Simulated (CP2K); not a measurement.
# Core excitations of ethylamine, part 2 of 2

Wanted: line positions and strengths at the N K and C K edges of ethylamine.

CP2K 2026.2; core excitations of ethylamine by linear-response TDDFT with core-valence separation.

So far. Step 2 (Relaxing the start structure): The optimisation converged. Bond lengths (Å): C1–C2 1.525, C2–N3 1.475, C–H 1.098 to 1.108, N–H 1.022. Step 4 (GW2X correction, N K edge): Against PBEh(45%) in aug-cc-pVDZ, the leading line moves by +5.61 eV, to 402.97 eV.

## (5) C K edge, PBEh(45%), aug-cc-pVDZ

Level of this step: core excitations by linear-response TDDFT with core-valence separation, all-electron GAPW, PBEh(45%) (CP2K).

One atom of each bonding pattern is excited: C1 (bonded to C and 3 H) and C2 (bonded to C, N and 2 H).

The input, run.inp:

```
&GLOBAL
  PROJECT mol
  RUN_TYPE ENERGY
  PRINT_LEVEL LOW
  PREFERRED_DIAG_LIBRARY SCALAPACK
&END GLOBAL
&FORCE_EVAL
  &DFT
    BASIS_SET_FILE_NAME EMSL_BASIS_SETS
    POTENTIAL_FILE_NAME POTENTIAL
    AUTO_BASIS RI_XAS MEDIUM
    CHARGE 0
    &MGRID
      CUTOFF 300
      REL_CUTOFF 50
      NGRIDS 5
    &END MGRID
    &QS
      METHOD GAPW
    &END QS
    &POISSON
      PERIODIC NONE
      PSOLVER WAVELET
    &END POISSON
    &SCF
      SCF_GUESS RESTART
      EPS_SCF 1.0E-07
      MAX_SCF 60
    &END SCF
    &XC
      &XC_FUNCTIONAL
        &HYB_GGA_XC_PBEH
          _BETA 0.45
        &END HYB_GGA_XC_PBEH
      &END XC_FUNCTIONAL
      &HF
        FRACTION 0.45
        &MEMORY
          MAX_MEMORY 3600
        &END MEMORY
      &END HF
    &END XC
    &XAS_TDP
      &DONOR_STATES
        DEFINE_EXCITED BY_INDEX
        ATOM_LIST 1 2
        STATE_TYPES 1s 1s
        N_SEARCH 3
        LOCALIZE
      &END DONOR_STATES
      TAMM_DANCOFF T
      N_EXCITED 30
      GRID C 150 200
      &KERNEL
        RI_REGION 3
        &XC_FUNCTIONAL
          &HYB_GGA_XC_PBEH
            _BETA 0.45
          &END HYB_GGA_XC_PBEH
        &END XC_FUNCTIONAL
        &EXACT_EXCHANGE
          FRACTION 0.45
        &END EXACT_EXCHANGE
      &END KERNEL
    &END XAS_TDP
    &LOCALIZE
    &END LOCALIZE
  &END DFT
  &SUBSYS
    &CELL
      ABC 13 13 13
      PERIODIC NONE
    &END CELL
    &TOPOLOGY
      &CENTER_COORDINATES
      &END CENTER_COORDINATES
    &END TOPOLOGY
    &COORD
      C     1.053867    0.472627   -0.023068
      C    -0.085532   -0.531738   -0.159210
      N    -1.389565    0.148330   -0.052833
      H     2.028680   -0.024807   -0.120836
      H     0.980330    1.255304   -0.790063
      H     1.029642    0.962936    0.962353
      H     0.051903   -1.341431    0.584360
      H    -0.041926   -1.006220   -1.151893
      H    -2.152210   -0.529267   -0.112708
      H    -1.475189    0.594266    0.863898
    &END COORD
    &KIND C
      BASIS_SET aug-cc-pVDZ
      POTENTIAL ALL
    &END KIND
    &KIND N
      BASIS_SET aug-cc-pVDZ
      POTENTIAL ALL
    &END KIND
    &KIND H
      BASIS_SET aug-cc-pVDZ
      POTENTIAL ALL
    &END KIND
  &END SUBSYS
&END FORCE_EVAL
```

Started as:

```console
OMP_NUM_THREADS=2 cp2k.psmp -i run.inp -o run.out
```

Numbers of over 12 decimals in the logs are rounded to 6 here.

The log of the run:

```text
 [... SCF ...]
 Total energy:                                              -135.045623
 [...]
  # Start of calculations for donor state of type 1s for atom   1 of kind C
    The following localized MO(s) have been associated with the donor state(s)
    based on the overlap with the components of a minimal STO basis:
                                             Spin   MO index     overlap(sum)
                                                1          3          0.99161
[...]
Mulliken population analysis retricted to the associated MO(s) yields:
                                                  Spin  MO index     charge
                                                     1         2      0.992
    Calculations done:
    First singlet XAS excitation energy (eV):                284.233735
  !===========================================================================!
  !     End of TDDFPT driven X-rays absorption spectroscopy calculations      !
  !===========================================================================!
 ENERGY| Total FORCE_EVAL ( QS ) energy [hartree]           -135.045623
```

The job ended after 15 s (2 threads of Arm Neoverse V2, shared host; peak memory 1.4 GiB).

132 basis functions. The leading line of an atom is its first one with 35 % of the strongest within 2.5 eV of its lowest line over the strength cut. The first lines with a strength over 0.0015, states within 0.01 eV together:

```csv
atom,energy (eV),states,"strength, one atom"
C1 (bonded to C and 3 H),283.46,1,0.0062
,284.15,1,0.0170
,284.33,1,0.0089
,284.47,1,0.0074
,285.05,1,0.0049
,285.37,1,0.0055
,285.50,1,0.0027
"C2 (bonded to C, N and 2 H)",284.23,1,0.0116
,285.00,1,0.0185
,285.21,1,0.0068
,286.42,1,0.0049
,286.53,1,0.0072
,286.63,1,0.0038
,287.04,1,0.0053
```

On this uncorrected scale the thresholds (GW2X ionisation energy less its shift, from the run below) lie at C1 285.5 and C2 286.4 eV; lines above them are discretised continuum.

Broadened with Gaussians of full width 0.5 eV, alike atoms added (oscillator strength per eV; rows of zeros left out):

| E (eV) | sum | C1 | C2 |
| --- | --- | --- | --- |
| 283.00 | 0.001 | 0.001 | 0.000 |
| 283.25 | 0.007 | 0.007 | 0.000 |
| 283.50 | 0.012 | 0.012 | 0.000 |
| 283.75 | 0.012 | 0.010 | 0.002 |
| 284.00 | 0.043 | 0.031 | 0.012 |
| 284.25 | 0.074 | 0.052 | 0.022 |
| 284.50 | 0.047 | 0.035 | 0.012 |
| 284.75 | 0.032 | 0.013 | 0.020 |
| 285.00 | 0.055 | 0.012 | 0.043 |
| 285.25 | 0.049 | 0.017 | 0.032 |
| 285.50 | 0.025 | 0.015 | 0.010 |
| 285.75 | 0.009 | 0.008 | 0.002 |
| 286.00 | 0.014 | 0.011 | 0.003 |
| 286.25 | 0.037 | 0.022 | 0.015 |
| 286.50 | 0.073 | 0.045 | 0.029 |
| 286.75 | 0.086 | 0.065 | 0.021 |
| 287.00 | 0.057 | 0.035 | 0.023 |
| 287.25 | 0.063 | 0.008 | 0.054 |
| 287.50 | 0.092 | 0.016 | 0.076 |
| 287.75 | 0.085 | 0.033 | 0.052 |
| 288.00 | 0.056 | 0.025 | 0.031 |
| 288.25 | 0.046 | 0.017 | 0.029 |
| 288.50 | 0.029 | 0.015 | 0.015 |
| 288.75 | 0.020 | 0.008 | 0.012 |
| 289.00 | 0.029 | 0.011 | 0.018 |
| 289.25 | 0.035 | 0.019 | 0.015 |
| 289.50 | 0.030 | 0.011 | 0.019 |
| 289.75 | 0.022 | 0.002 | 0.019 |
| 290.00 | 0.022 | 0.001 | 0.022 |
| 290.25 | 0.016 | 0.000 | 0.016 |
| 290.50 | 0.007 | 0.002 | 0.005 |
| 290.75 | 0.009 | 0.009 | 0.000 |
| 291.00 | 0.010 | 0.010 | 0.000 |
| 291.25 | 0.007 | 0.005 | 0.002 |
| 291.50 | 0.011 | 0.003 | 0.008 |
| 291.75 | 0.014 | 0.003 | 0.012 |
| 292.00 | 0.019 | 0.007 | 0.012 |
| 292.25 | 0.040 | 0.028 | 0.012 |
| 292.50 | 0.051 | 0.042 | 0.010 |

## (6) GW2X correction, C K edge

Changed: GW2X switched on. The orbitals of the earlier run with this functional and basis are copied in, so most of the SCF is skipped.

run.inp, as its differences from that of step 5:

```diff
@@ -64,2 +64,4 @@
       &END KERNEL
+      &GW2X
+      &END GW2X
     &END XAS_TDP
```

The log of the run:

```text
 [... SCF ...]
 Total energy:                                              -135.045623
 [...]
  # Start of calculations for donor state of type 1s for atom   1 of kind C
    The following localized MO(s) have been associated with the donor state(s)
    based on the overlap with the components of a minimal STO basis:
                                             Spin   MO index     overlap(sum)
                                                1          3          0.99161
[...]
3                        0.008960
      Final GW2X shift for this donor MO (eV):   6.270575
    Calculations done:
    First singlet XAS excitation energy (eV):                290.504310
    Ionization potentials for XPS (GW2X):                    292.671512
  !===========================================================================!
  !     End of TDDFPT driven X-rays absorption spectroscopy calculations      !
  !===========================================================================!
 ENERGY| Total FORCE_EVAL ( QS ) energy [hartree]           -134.265040
```

The job ended after 16 s (2 threads; peak memory 1.4 GiB; 27 s of CPU time).

The closing ENERGY line (-134.265 Ha) differs from the SCF total energy (-135.046 Ha); it is printed after the GW2X step and isn't used here.

Against PBEh(45%) in aug-cc-pVDZ, the leading lines move by +6.42 eV (C1, to 289.88) and +6.27 eV (C2, to 290.50).

```
atom  GW2X shift (eV)  core ionisation energy (eV)  leading line (eV)  term value (eV)
  C1             6.42                       291.89             289.88             2.01
  C2             6.27                       292.67             290.50             2.17
```

## (7) Another functional, C K edge

Changed: functional from PBEh(45%) to BHandHLYP.

run.inp, as its differences from that of step 5:

```diff
@@ -25,3 +25,3 @@
     &SCF
-      SCF_GUESS RESTART
+      SCF_GUESS ATOMIC
       EPS_SCF 1.0E-07
@@ -31,8 +31,7 @@
       &XC_FUNCTIONAL
-        &HYB_GGA_XC_PBEH
-          _BETA 0.45
-        &END HYB_GGA_XC_PBEH
+        &HYB_GGA_XC_BHANDHLYP
+        &END HYB_GGA_XC_BHANDHLYP
       &END XC_FUNCTIONAL
       &HF
-        FRACTION 0.45
+        FRACTION 0.5
         &MEMORY
@@ -56,8 +55,7 @@
         &XC_FUNCTIONAL
-          &HYB_GGA_XC_PBEH
-            _BETA 0.45
-          &END HYB_GGA_XC_PBEH
+          &HYB_GGA_XC_BHANDHLYP
+          &END HYB_GGA_XC_BHANDHLYP
         &END XC_FUNCTIONAL
         &EXACT_EXCHANGE
-          FRACTION 0.45
+          FRACTION 0.5
         &END EXACT_EXCHANGE
```

The log of the run:

```text
 [... SCF ...]
 Total energy:                                              -135.100277
 [...]
  # Start of calculations for donor state of type 1s for atom   1 of kind C
    The following localized MO(s) have been associated with the donor state(s)
    based on the overlap with the components of a minimal STO basis:
                                             Spin   MO index     overlap(sum)
                                                1          3          0.99145
[...]
Mulliken population analysis retricted to the associated MO(s) yields:
                                                  Spin  MO index     charge
                                                     1         2      0.991
    Calculations done:
    First singlet XAS excitation energy (eV):                286.302336
  !===========================================================================!
  !     End of TDDFPT driven X-rays absorption spectroscopy calculations      !
  !===========================================================================!
 ENERGY| Total FORCE_EVAL ( QS ) energy [hartree]           -135.100277
```

It took 42 s on 2 threads; peak memory 1.4 GiB.

Against PBEh(45%) in aug-cc-pVDZ, the leading line moves by +2.07 eV, to 286.30 eV; the strength of C2's goes from 0.0116 to 0.0138. For C1 the rule picks another line of the list in the two runs, so no shift is given.

## (8) Another basis, N K edge

Changed: basis from aug-cc-pVDZ to pc-2.

The input, run.inp:

```
&GLOBAL
  PROJECT mol
  RUN_TYPE ENERGY
  PRINT_LEVEL LOW
  PREFERRED_DIAG_LIBRARY SCALAPACK
&END GLOBAL
&FORCE_EVAL
  &DFT
    BASIS_SET_FILE_NAME EMSL_BASIS_SETS
    POTENTIAL_FILE_NAME POTENTIAL
    AUTO_BASIS RI_XAS MEDIUM
    CHARGE 0
    &MGRID
      CUTOFF 300
      REL_CUTOFF 50
      NGRIDS 5
    &END MGRID
    &QS
      METHOD GAPW
    &END QS
    &POISSON
      PERIODIC NONE
      PSOLVER WAVELET
    &END POISSON
    &SCF
      SCF_GUESS ATOMIC
      EPS_SCF 1.0E-07
      MAX_SCF 60
    &END SCF
    &XC
      &XC_FUNCTIONAL
        &HYB_GGA_XC_PBEH
          _BETA 0.45
        &END HYB_GGA_XC_PBEH
      &END XC_FUNCTIONAL
      &HF
        FRACTION 0.45
        &MEMORY
          MAX_MEMORY 3600
        &END MEMORY
      &END HF
    &END XC
    &XAS_TDP
      &DONOR_STATES
        DEFINE_EXCITED BY_INDEX
        ATOM_LIST 3
        STATE_TYPES 1s
        N_SEARCH 3
        LOCALIZE
      &END DONOR_STATES
      TAMM_DANCOFF T
      N_EXCITED 30
      GRID N 150 200
      &KERNEL
        RI_REGION 3
        &XC_FUNCTIONAL
          &HYB_GGA_XC_PBEH
            _BETA 0.45
          &END HYB_GGA_XC_PBEH
        &END XC_FUNCTIONAL
        &EXACT_EXCHANGE
          FRACTION 0.45
        &END EXACT_EXCHANGE
      &END KERNEL
    &END XAS_TDP
    &LOCALIZE
    &END LOCALIZE
  &END DFT
  &SUBSYS
    &CELL
      ABC 13 13 13
      PERIODIC NONE
    &END CELL
    &TOPOLOGY
      &CENTER_COORDINATES
      &END CENTER_COORDINATES
    &END TOPOLOGY
    &COORD
      C     1.053867    0.472627   -0.023068
      C    -0.085532   -0.531738   -0.159210
      N    -1.389565    0.148330   -0.052833
      H     2.028680   -0.024807   -0.120836
      H     0.980330    1.255304   -0.790063
      H     1.029642    0.962936    0.962353
      H     0.051903   -1.341431    0.584360
      H    -0.041926   -1.006220   -1.151893
      H    -2.152210   -0.529267   -0.112708
      H    -1.475189    0.594266    0.863898
    &END COORD
    &KIND C
      BASIS_SET pc-2
      POTENTIAL ALL
    &END KIND
    &KIND N
      BASIS_SET pc-2
      POTENTIAL ALL
    &END KIND
    &KIND H
      BASIS_SET pc-2
      POTENTIAL ALL
    &END KIND
  &END SUBSYS
&END FORCE_EVAL
```

The log of the run:

```text
 [... SCF ...]
 Total energy:                                              -135.081385
 [...]
  # Start of calculations for donor state of type 1s for atom   3 of kind N
    The following localized MO(s) have been associated with the donor state(s)
    based on the overlap with the components of a minimal STO basis:
                                             Spin   MO index     overlap(sum)
                                                1          1          0.99889
    The next best overlap for spin 1 is 0.00000 for MO with index    1
    Mulliken population analysis retricted to the associated MO(s) yields:
                                                  Spin  MO index     charge
                                                     1         1      0.999
    Calculations done:
    First singlet XAS excitation energy (eV):                397.192125
  !===========================================================================!
  !     End of TDDFPT driven X-rays absorption spectroscopy calculations      !
  !===========================================================================!
 ENERGY| Total FORCE_EVAL ( QS ) energy [hartree]           -135.081385
```

Wall time 50 s (2 threads); peak memory 1.8 GiB.

Against PBEh(45%) in aug-cc-pVDZ, the leading line moves by -0.17 eV, to 397.19 eV; the strength of N3's goes from 0.0097 to 0.0129.

| atom | energy (eV) | states | strength, one atom |
| --- | --- | --- | --- |
| N3 (bonded to C and 2 H) | 397.19 | 1 | 0.0129 |
|  | 398.07 | 1 | 0.0319 |
|  | 399.05 | 1 | 0.0052 |
|  | 399.79 | 1 | 0.0017 |

## (9) Another basis, C K edge

Changed: basis from aug-cc-pVDZ to aug-pc-1.

run.inp, as its differences from that of step 5:

```diff
@@ -25,3 +25,3 @@
     &SCF
-      SCF_GUESS RESTART
+      SCF_GUESS ATOMIC
       EPS_SCF 1.0E-07
@@ -90,3 +90,3 @@
     &KIND C
-      BASIS_SET aug-cc-pVDZ
+      BASIS_SET aug-pc-1
       POTENTIAL ALL
@@ -94,3 +94,3 @@
     &KIND N
-      BASIS_SET aug-cc-pVDZ
+      BASIS_SET aug-pc-1
       POTENTIAL ALL
@@ -98,3 +98,3 @@
     &KIND H
-      BASIS_SET aug-cc-pVDZ
+      BASIS_SET aug-pc-1
       POTENTIAL ALL
```

The log of the run:

```text
 [... SCF ...]
 Total energy:                                              -135.008513
 [...]
  # Start of calculations for donor state of type 1s for atom   1 of kind C
    The following localized MO(s) have been associated with the donor state(s)
    based on the overlap with the components of a minimal STO basis:
                                             Spin   MO index     overlap(sum)
                                                1          3          0.99486
[...]
Mulliken population analysis retricted to the associated MO(s) yields:
                                                  Spin  MO index     charge
                                                     1         2      0.996
    Calculations done:
    First singlet XAS excitation energy (eV):                283.978392
  !===========================================================================!
  !     End of TDDFPT driven X-rays absorption spectroscopy calculations      !
  !===========================================================================!
 ENERGY| Total FORCE_EVAL ( QS ) energy [hartree]           -135.008513
```

It took 45 s on 2 threads; peak memory 1.4 GiB.

Against PBEh(45%) in aug-cc-pVDZ, the leading lines move by -0.27 eV (C1, to 283.19) and -0.25 eV (C2, to 283.98).

```
                       atom  energy (eV)  states  strength, one atom
   C1 (bonded to C and 3 H)       283.19       1              0.0063
                                  283.87       1              0.0168
                                  284.05       1              0.0082
                                  284.18       1              0.0073
C2 (bonded to C, N and 2 H)       283.98       1              0.0119
                                  284.74       1              0.0184
                                  284.94       1              0.0068
                                  285.13       1              0.0015
```

## (10) The N K edge level by level

```csv
level,exact exchange (%),N3 (eV)
PBEh(45%),45,397.36
PBEh(45%) + GW2X,45,402.97
```

Leading lines.

## (11) The C K edge level by level

```csv
level,exact exchange (%),C1 (eV),C2 (eV)
PBEh(45%),45,283.46,284.23
BHandHLYP,50,286.22*,286.30
PBEh(45%) + GW2X,45,289.88,290.50
```

Leading lines; a star marks one with a weaker line over the strength cut below it.

## (12) What came out

- N 1s ionisation energy, PBEh(45%) + GW2X: N3 405.47 eV
- C 1s ionisation energy, PBEh(45%) + GW2X: C1 291.89 and C2 292.67 eV
- N K edge, leading lines, PBEh(45%) + GW2X: N3 402.97 eV
- C K edge, leading lines, PBEh(45%) + GW2X: C1 289.88 eV and C2 290.50 eV

At PBEh(45%) + GW2X the leading lines run from C1 (bonded to C and 3 H) to C2 (bonded to C, N and 2 H) over 0.62 eV. Lines are vertical, at one geometry, with no vibrational structure. GW2X ionisation energies and lines can be off by 1 to 2 eV either way, and a good line position may hide errors that cancel. These values hold no scalar relativity, about 0.2 eV for N 1s. Rydberg lines, and the discretised continuum above threshold, depend on the basis and the box.

[Banner, clock and machine lines of the logs are left out without a mark of their own.]

[Logs are printed without paths, hosts, clocks, repeated set-up lines and the standing remarks that a program may print on its own settings, such as how far it seeks lower states.]

[Hosts, paths, dates, database ids (printed as entryN), source tags and the programs' standing remarks are cut or masked in the printed files.]
